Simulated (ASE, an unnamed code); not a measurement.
# Electronic structure of twisted 1T-ZrS2 monolayer on bilayer, 7.34° (549 atoms)

Aim: energy and forces of twisted 1T-ZrS2 monolayer on bilayer, 7.34° (549 atoms) at a fixed geometry.

Program: the unnamed code. Level of theory: Kohn-Sham DFT, PBEsol, PAW (set soft_2), localised support functions (medium). Results are calculated unless marked as measured.

## Step 1: Set-up

The cell holds 549 atoms: 183 Zr and 366 S. Its edges and angles: a = 28.585 Å, b = 28.586 Å, c = 29.160 Å, α = 90.0°, β = 90.0°, γ = 120.0°. It derives from ZrS2 (1T-ZrS2). 1T-ZrS2 (a = 3.66 Å) under 1T-ZrS2 (a = 3.66 Å), monolayer on bilayer, commensurate cell of 61 unit cells a layer, twist 7.34 deg; facing planes 3.22, 3.18 Å apart; 14 Å of vacuum; layers as built, displaced by a Gaussian of 0.01 Å. Regions: layer 1, 183 atoms (61 Zr and 122 S); layer 2, 183 atoms (61 Zr and 122 S); layer 3, 183 atoms (61 Zr and 122 S). Vacuum lies along c.

Limits known from the start: The functional has no dispersion term, which matters for the binding between molecules or layers. Beside vacuum, support functions can miss their usual error bounds without a warning.

## Step 2: Support functions medium

One self-consistent run at the given positions yields energy and forces.

input.yaml reads:

```yaml
crystal:
  lattice:
    - [28.5855, 0.0, 0.0]
    - [-14.29275, 24.75577, 0.0]
    - [0.0, 0.0, 29.16]
  atoms:
    - { symbol: Zr, position: [0.01642, 0.7875, 0.29022] }
    - { symbol: S, position: [0.08851, 0.86396, 0.33998] }
    - { symbol: S, position: [0.09271, 0.79206, 0.24011] }
    - { symbol: Zr, position: [0.08174, 0.93469, 0.29064] }
    - { symbol: S, position: [0.15289, 0.01083, 0.34026] }
    - { symbol: S, position: [0.15837, 0.93954, 0.24032] }
    - { symbol: Zr, position: [0.0324, 0.57376, 0.29031] }
    - { symbol: S, position: [0.10342, 0.65024, 0.34004] }
    - { symbol: S, position: [0.10913, 0.57898, 0.24083] }
    - { symbol: Zr, position: [0.09865, 0.72151, 0.29011] }
    - { symbol: S, position: [0.16935, 0.79777, 0.33984] }
    - { symbol: S, position: [0.17507, 0.7266, 0.23985] }
    - { symbol: Zr, position: [0.1639, 0.86818, 0.29036] }
    - { symbol: S, position: [0.23495, 0.94546, 0.3406] }
    - { symbol: S, position: [0.24004, 0.87497, 0.23968] }
    - { symbol: Zr, position: [0.04901, 0.36103, 0.29069] }
    - { symbol: S, position: [0.12022, 0.4372, 0.33969] }
    - { symbol: S, position: [0.12583, 0.36616, 0.24] }
    - { symbol: Zr, position: [0.11394, 0.50708, 0.28994] }
    - { symbol: S, position: [0.18633, 0.58462, 0.33975] }
    - { symbol: S, position: [0.19179, 0.51355, 0.24014] }
    - { symbol: Zr, position: [0.18075, 0.65557, 0.29044] }
    - { symbol: S, position: [0.2514, 0.73209, 0.34002] }
    - { symbol: S, position: [0.25584, 0.66042, 0.24061] }
    - { symbol: Zr, position: [0.24494, 0.80184, 0.29007] }
    - { symbol: S, position: [0.31684, 0.87997, 0.33986] }
    - { symbol: S, position: [0.32296, 0.80873, 0.23988] }
    - { symbol: Zr, position: [0.31187, 0.95078, 0.2903] }
    - { symbol: S, position: [0.38213, 0.02701, 0.34057] }
    - { symbol: S, position: [0.3882, 0.95646, 0.23992] }
    - { symbol: Zr, position: [0.99981, 0.9992, 0.29037] }
    - { symbol: S, position: [0.07172, 0.07708, 0.33993] }
    [... 511 atom lines left out ...]
    - { symbol: Zr, position: [0.95137, 0.3117, 0.70953] }
    - { symbol: S, position: [0.02747, 0.38241, 0.75933] }
    - { symbol: S, position: [0.02135, 0.30533, 0.6595] }
    - { symbol: Zr, position: [0.93421, 0.08175, 0.70951] }
    - { symbol: S, position: [0.01026, 0.15209, 0.75967] }
    - { symbol: S, position: [0.00534, 0.07646, 0.66023] }
kpoints:
  mp_grid: { grid: [3, 3, 1] }
hamiltonian:
  xc: pbesol
scf:
  occupations: { method: fixed }
  eigensolver: { kind: { support_functions: { accuracy: medium } } }
  mixing: { beta: 0.2 }
  max_iter: 150
output:
  forces: true
  eigenvalues: true
```

Run with:

```console
dft run input.yaml --threads 32 --pin off --max-ram 143360MiB --backend cuda --events-out ev --progress --plain --runs-dir out
```

Numbers of over 12 decimals in the logs are rounded to 6 here.

Output:

```text
Warning: scf.eigensolver.kind.support_functions: disabling space-group detection — the functions' gradient is summed over unrotated k-points, so no spatial operation reduces the k-mesh or symmetrises the density; time reversal is kept, so that k and −k are solved as one point where they differ and the mesh holds both, and exact exchange and, on two spinor components, a DFT+U term hold to it where the run has them: [...]
settings of this run that can trade accuracy for cost: scf.eigensolver.kind.support_functions [...]
Engine: dft, aarch64-unknown-linux-gnu
Pseudopotentials: kind: paw
Pseudopotential: Zr, paw, valence charge 12, recommended cutoff 420 eV (normal), Zr.paw
Pseudopotential: S, paw, valence charge 6, recommended cutoff 420 eV (normal), S.paw
[... 3 lines on functional and potentials left out ...]
device memory: the entry about to start is reckoned to put 30.1 GiB on a device that reports 182.5 GiB free
GPU FFT provider: cuFFT
GPU libraries: cuBLAS 13.8.1, cuFFT 12.4.0, cuSOLVER 12.3.2
GPU matrix products: emulated (plane waves: as basis.precision tells), large ones in fixed point in workspaces of 1.00 GiB
Crystal: 549 atoms, lattice volume = 20635.251 Å³
Basis set: ecut = 420 eV, 403381 PW (Γ), exchange–correlation on 384×384×400 points (8 copies of the dense FFT grid, shifted against one another)
Bands: 2636, of which v1, the nominal top of the filled ones, is band 2196 counted from 1 (2195 counted from 0)
Symmetry: 1 space group operations
k-points: 5 of 9 (time reversal used)
[... 7 lines on functional and potentials left out ...]
Initial density: superposition of atomic densities (neutral atoms: chi_scale 0, normalization atom)
Initial wavefunctions: pseudopotential atomic-orbital guess
GPU buffer pool allocated for 7372800 grid points (all kernels)
Functional: x = pbesol(κ = 0.804, μ = 0.123457), c = pbesol(β = 0.046)
SCF iter   1: F=—  HF=-1080214.592178 eV  |F-HF|=—  |Δ(HF+E_count)|=         —  Δρ=3.49e-2  dr2=4.24e2  ethr=1.00e-1
preconditioner: auto → Resta (q_TF=auto, 2.108 Å⁻¹)  ε∞=14.0  [insulator: Δε(μ)=1.668 eV  Ē_g=7.766 eV  n_scr=3294 (ndim 8)  ℏωp=14.0 eV  f_vac=0.366  ε∞_Penn≈4.2  vacuum switching on, ρ_ref=1.1e-3 e/Å³]
SCF iter   2: F=—  HF=-1080344.364044 eV  |F-HF|=—  |Δ(HF+E_count)|=    1.30e2  Δρ=2.95e-2  dr2=2.76e2  ethr=9.65e-3
SCF iter   3: F=—  HF=-1080315.636780 eV  |F-HF|=—  |Δ(HF+E_count)|=    2.87e1  Δρ=2.28e-2  dr2=1.66e2  ethr=6.28e-3  κ⁻¹=1.0e0(r=1)
SCF iter   4: F=—  HF=-1080272.179058 eV  |F-HF|=—  |Δ(HF+E_count)|=    4.35e1  Δρ=8.26e-3  dr2=3.32e1  ethr=3.79e-3  κ⁻¹=2.9e-4(r=2)
SCF iter   5: F=—  HF=-1080269.092450 eV  |F-HF|=—  |Δ(HF+E_count)|=    3.09e0  Δρ=3.61e-3  dr2=4.98e0  ethr=7.56e-4  κ⁻¹=9.0e-5(r=3)
SCF iter   6: F=—  HF=-1080269.042292 eV  |F-HF|=—  |Δ(HF+E_count)|=   5.02e-2  Δρ=2.41e-3  dr2=2.19e0  ethr=1.13e-4  κ⁻¹=4.8e-5(r=4)
SCF iter   7: F=—  HF=-1080269.416412 eV  |F-HF|=—  |Δ(HF+E_count)|=   3.74e-1  Δρ=9.05e-4  dr2=7.09e-1  ethr=4.98e-5  κ⁻¹=1.3e-6(r=5)
SCF iter   8: F=—  HF=-1080269.538809 eV  |F-HF|=—  |Δ(HF+E_count)|=   1.22e-1  Δρ=1.27e-3  dr2=4.24e-1  ethr=1.61e-5  κ⁻¹=1.2e-6(r=6)
SCF iter   9: F=—  HF=-1080269.869108 eV  |F-HF|=—  |Δ(HF+E_count)|=   3.30e-1  Δρ=9.47e-4  dr2=2.63e-1  ethr=9.64e-6  κ⁻¹=6.2e-7(r=7)
SCF iter  10: F=—  HF=-1080269.837707 eV  |F-HF|=—  |Δ(HF+E_count)|=   3.14e-2  Δρ=5.19e-4  dr2=7.56e-2  ethr=6.00e-6  κ⁻¹=1.5e-6(r=7)
[...]
SCF iter  12: F=—  HF=-1080269.890249 eV  |F-HF|=—  |Δ(HF+E_count)|=   2.08e-2  Δρ=3.68e-4  dr2=3.07e-2  ethr=6.99e-7  κ⁻¹=6.9e-6(r=7)
SCF iter  13: F=—  HF=-1080269.903054 eV  |F-HF|=—  |Δ(HF+E_count)|=   1.28e-2  Δρ=1.51e-4  dr2=7.38e-3  ethr=6.99e-7  κ⁻¹=1.9e-6(r=7)
SCF iter  14: F=—  HF=-1080269.911145 eV  |F-HF|=—  |Δ(HF+E_count)|=   8.09e-3  Δρ=1.08e-4  dr2=3.59e-3  ethr=1.68e-7  κ⁻¹=1.5e-5(r=7)
SCF iter  15: F=—  HF=-1080269.918453 eV  |F-HF|=—  |Δ(HF+E_count)|=   7.31e-3  Δρ=6.21e-5  dr2=9.01e-4  ethr=8.17e-8  κ⁻¹=2.2e-5(r=7)
SCF iter  16: F=—  HF=-1080269.927097 eV  |F-HF|=—  |Δ(HF+E_count)|=   8.64e-3  Δρ=6.88e-5  dr2=1.36e-3  ethr=2.05e-8  κ⁻¹=8.3e-6(r=7)
SCF iter  17: F=—  HF=-1080269.933134 eV  |F-HF|=—  |Δ(HF+E_count)|=   6.04e-3  Δρ=2.02e-5  dr2=1.54e-4  ethr=2.05e-8  κ⁻¹=2.5e-5(r=7)
SCF iter  18: F=—  HF=-1080269.938600 eV  |F-HF|=—  |Δ(HF+E_count)|=   5.47e-3  Δρ=2.16e-5  dr2=1.26e-4  ethr=3.51e-9  κ⁻¹=6.5e-6(r=7)
SCF iter  19: F=—  HF=-1080269.943400 eV  |F-HF|=—  |Δ(HF+E_count)|=   4.80e-3  Δρ=7.20e-6  dr2=2.05e-5  ethr=2.86e-9  κ⁻¹=2.2e-5(r=7)
SCF iter  20: F=—  HF=-1080269.947696 eV  |F-HF|=—  |Δ(HF+E_count)|=   4.30e-3  Δρ=6.38e-6  dr2=2.01e-5  ethr=4.68e-10  κ⁻¹=4.4e-5(r=7)
SCF iter  21: F=-1080269.947693 eV  HF=-1080269.947695 eV  |F-HF|=1.46e-6  |Δ(HF+E_count)|=   1.66e-6  Δρ=3.51e-6  dr2=4.18e-6  ethr=4.58e-10
SCF 1 converged in 21 iterations: F = -1080270.078553 eV  dr2 = 4.18e-6
  greatest PAW one-centre occupation: 0.996 electrons in one spin orbital (limit 2), on the Zr atom at site 156 (counted from 0), in its partial waves of l = 0
SCF converged after 21 iterations
Stability not checked: this state was not tested for a lower state beside it, because the mixer in use, unlike msr1, does not test its closes by its own steps (another_mixer; see scf.mixing.algorithm and scf.lower_state_search)
Free energy (F): -1080270.078553 eV
Harris-Foulkes:  -1080270.078554 eV  (|F-HF|=1.46e-6)
Internal energy: -1080270.078553 eV  (E = F + TS)
E sigma→0 (E₀):  -1080270.078553 eV
Fermi energy:    1.630675 eV
--- Per-component energies (eV) ---
  E_band       = -53498.934045
  E_kinetic    = 99783.141167
  E_local      = -2084961.699841  (includes V_loc(G=0)·N_el)
  E_nonlocal   = 25000.805276
  E_softening  = 0.176490  (part of E_nonlocal)
  E_grid_corr  = 0.038924  (part of E_nonlocal)
  E_hartree    = 995041.973775
  E_xc         = -64585.456929
  E_vxc        = -66841.957083  (∫ρ·V_xc dr)
  E_paw        = -744381.966040  (= ΣΔE_a)
  E_vpaw       = -16563.158055  (= ΣTr[D̂ρ^β])
  E_aug_tail   = 0.004723  (compensation charges beyond the density's cutoff)
  E_ewald      = 693780.249891
  E_core_change = 53.000285  (= ΣΔE_core)
  E_smearing   = -0.000000  (= −TS)
  E_closure    = 0.000000  (closes the sum)
  E_support_correction = -0.130860  (second-order, or where that is not computed along the SCF)
  E_support_correction_error = 1.3e-2  (of E_support_correction; not in F)
  Σ components = -1080270.078553   (vs F -1080270.078553, Δ=0.00e0)
--- Forces (eV/Å), atoms counted from 1 ---
[... 549 lines of forces left out ...]
  max |Σ_I F_I| component: 3.39e-3 eV/Å
--- Band table (eV; the first three rows and the last of 5) ---
```

Run time: 1.9 min. Hardware: 1 × NVIDIA GB200 with 32 threads of Arm Neoverse V2, shared host; peak memory 4.1 GiB; 2.4 min of CPU time.

That memory is the host's; the program planned up to 30.1 GiB on the GPU. Forces of this run were stored rounded, and per-atom blocks of the log weren't kept.

The program notes that the band table was not solved further than the SCF left it and it switched symmetry off.

Read from the output:

```
free energy                                      : -1080270.0786 eV
free energy per atom                             : -1967.7051 eV/atom
SCF cycles                                       : 21
r.m.s. force component                           : 0.165 eV/Å
longest force                                    : 0.5978 eV/Å
Fermi energy                                     : 1.631 eV
gap (highest filled to lowest empty level) : 0.9197 eV
```

Length of the force by element:

```
element  coordination  atoms  mean length of the force (eV/Å)  spread   least   most
      S           all    366                            0.298  0.0923  0.0378  0.598
     Zr           all    183                            0.207  0.0879  0.0365  0.457
```

By region:

```
 region  atoms  mean length of the force (eV/Å)
layer 1    183                            0.261
layer 2    183                            0.268
layer 3    183                            0.273
```

The levels nearest the highest filled one (over half full), pooled over k-points and spins:

```
level less the highest filled one (eV)  occupation
                                -0.039           2
                               -0.0354           2
                               -0.0187           2
                               -0.0169           2
                               -0.0016           2
                                     0           2
                                 0.920           0
                                 0.924           0
                                 0.925           0
                                 0.947           0
                                 0.951           0
                                 0.952           0
```

## Step 3: Local order

Bonds and neighbours are counted at the geometry of the runs.

Normalised to the volume that the atoms fill. g(r), total and by pair (bins of 0.2 Å):

```
r (Å)  total   S-S   S-Zr  Zr-Zr
 2.50   5.30  0.00  11.90   0.00
 2.70   0.06  0.00   0.13   0.00
 2.90   0.00  0.00   0.00   0.00
 3.10   0.01  0.02   0.00   0.00
 3.30   0.07  0.16   0.00   0.00
 3.50   0.55  1.24   0.00   0.00
 3.70   4.86  7.96   0.00  11.85
 3.90   0.47  1.05   0.00   0.00
 4.10   0.04  0.10   0.00   0.00
 4.30   0.04  0.10   0.00   0.00
 4.50   1.82  0.12   3.97   0.00
 4.70   0.30  0.11   0.57   0.00
 4.90   0.12  0.08   0.18   0.00
 5.10   0.80  1.60   0.19   0.00
 5.30   0.33  0.56   0.19   0.00
 5.50   0.12  0.07   0.19   0.00
 5.70   2.11  0.10   4.66   0.00
 5.90   0.89  0.07   1.94   0.00
 6.10   0.16  0.16   0.15   0.16
 6.30   2.40  4.20   0.13   4.27
 6.50   0.91  1.49   0.16   1.53
 6.70   0.19  0.21   0.15   0.29
 6.90   0.18  0.21   0.13   0.27
 7.10   0.19  0.22   0.14   0.28
 7.30   1.15  1.66   0.14   3.20
 7.50   0.51  0.69   0.14   1.24
 7.70   1.39  0.16   2.89   0.26
 7.90   0.79  0.19   1.52   0.25
```

Bonds by pair of elements; cutoffs follow the first minimum of g(r), held within bounds set by covalent radii, and pairs that aren't listed don't count as bonded:

```
pair A-B  cutoff (Å)  bonds  mean length (Å)  spread (Å)  shortest (Å)  B about A  A about B
    S-Zr        3.28   1098             2.57       0.014          2.53          3          6
```

How many atoms have how many bonded neighbours:

```
element  mean    3    6
      S     3  366    0
     Zr     6    0  183
```

Bond angles (no mean is given where the spread exceeds 20°):

```
  angle  count  mean (°)  spread (°)
 S-Zr-S   2745         -           -
Zr-S-Zr   1098      90.9         0.4
```

By these cutoffs all S atoms have 3 and all Zr atoms have 6 bonded neighbours.

The surroundings of S332, which bears the longest force, nearest first, numbered as they follow in the input and with coordinates relative to it.

```
 atom      x      y      z  distance (Å)  bonds      Fx      Fy  Fz (eV/Å)
 S332   0.00   0.00   0.00          0.00      3   0.011   0.142     -0.581
Zr331  -0.95  -1.87  -1.50          2.57      6  -0.083  -0.053      0.192
Zr184   2.10   0.15  -1.48          2.58      6  -0.084   0.115      0.083
Zr334  -1.18   1.79  -1.46          2.60      6   0.039  -0.177      0.056
 S507  -0.48  -0.26   3.15          3.20      3   0.071  -0.013      0.574
 S315  -2.13  -0.13  -2.92          3.61      3   0.067   0.138      0.084
 S333   1.15  -1.75  -2.94          3.61      3   0.130   0.063      0.221
 S336   0.91   1.91  -2.94          3.62      3   0.066   0.026      0.306
```

The column of bonds counts only the pairs S-Zr within 3.28 Å; other neighbours, such as metal atoms beside each other in a compound, aren't counted, and periodic images can show an atom twice.

## Step 4: Outcome

```json
{"free energy per atom": "-1967.7051 eV/atom", "r.m.s. force component": "0.165 eV/Å", "gap (highest filled to lowest empty level)": "0.9197 eV", "wall time of the 1 DFT run": "1.9 min"}
```

**Reading.** The highest filled and lowest empty levels differ by 0.920 eV (on the run's k-points); a semilocal functional tends to put such gaps too low. Counting bonds as in the table, all S atoms have 3 and all Zr atoms have 6 bonded neighbours.

What to keep in mind: The geometry was built by rule, was displaced at random and isn't relaxed at this level: its force components are 0.16 eV/Å r.m.s.

[Logs are printed without paths, hosts, clocks, repeated set-up lines and the standing remarks that a program may print on its own settings, such as how far it seeks lower states.]

[Hosts, paths, dates, database ids (printed as entryN), source tags and the programs' standing remarks are cut or masked in the printed files.]
